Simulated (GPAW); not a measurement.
Two runs on SbAs (buckled honeycomb monolayer).

The cell holds 2 atoms: 1 As and 1 Sb. Its edges and angles: a = 3.859 Å, b = 3.859 Å, c = 12.400 Å, α = 90.0°, β = 90.0°, γ = 120.0°. Vacuum lies along c.

```xyz
2
Lattice="3.8594 0.0000 0.0000 -1.9297 3.3423 0.0000 0.0000 0.0000 12.4000" Properties=species:S:1:pos:R:3
As    0.0000    2.2282    5.4440
Sb    1.9297    1.1141    6.9559
```

The structure was relaxed with PBE. The runs that relaxed it are not among those shown. Spin-orbit coupling is left out unless a run names it.

The first (GPAW, one-shot HSE06 on PBE, PAW, 6×6×1 mesh, static) moved the gap on the mesh from 1.49 eV to 1.99 eV.

**Question.** What gap does the second give (GPAW, one-shot Hartree-Fock on PBE, PAW, 6×6×1 mesh, static)?

5.95 eV, that is +3.96 eV from the first. Without screening, exchange opens the gap far too much.

Wall times in the study that this comes from, which may hold more runs than are used here (GPAW, SbAs, 2 atoms, cutoff 450 eV), all on 4 MPI ranks of Arm Neoverse V1, shared host:

| run | level | k-mesh | wall time |
| --- | --- | --- | --- |
| SCF | PBE | 9×9×1 | 6.3 s |
| hybrid levels | HSE06 on PBE | 6×6×1 | 3.6 s |
| hybrid levels | Hartree-Fock on PBE | 6×6×1 | 3.8 s |

Each time is that of one step. Some steps read the files of earlier runs, which need not all be listed here.

[Paths, hosts, dates, memory and timing lines, banners, echoed tables and standing remarks are left out of the program output.]

[Logs are printed without paths, hosts, clocks, repeated set-up lines and the standing remarks that a program may print on its own settings, such as how far it seeks lower states.]

[Runs of the session that timed out or met a known fault of the program may be left out.]

[Hosts, paths, dates, database ids (printed as entryN), source tags and the programs' standing remarks are cut or masked in the printed files.]
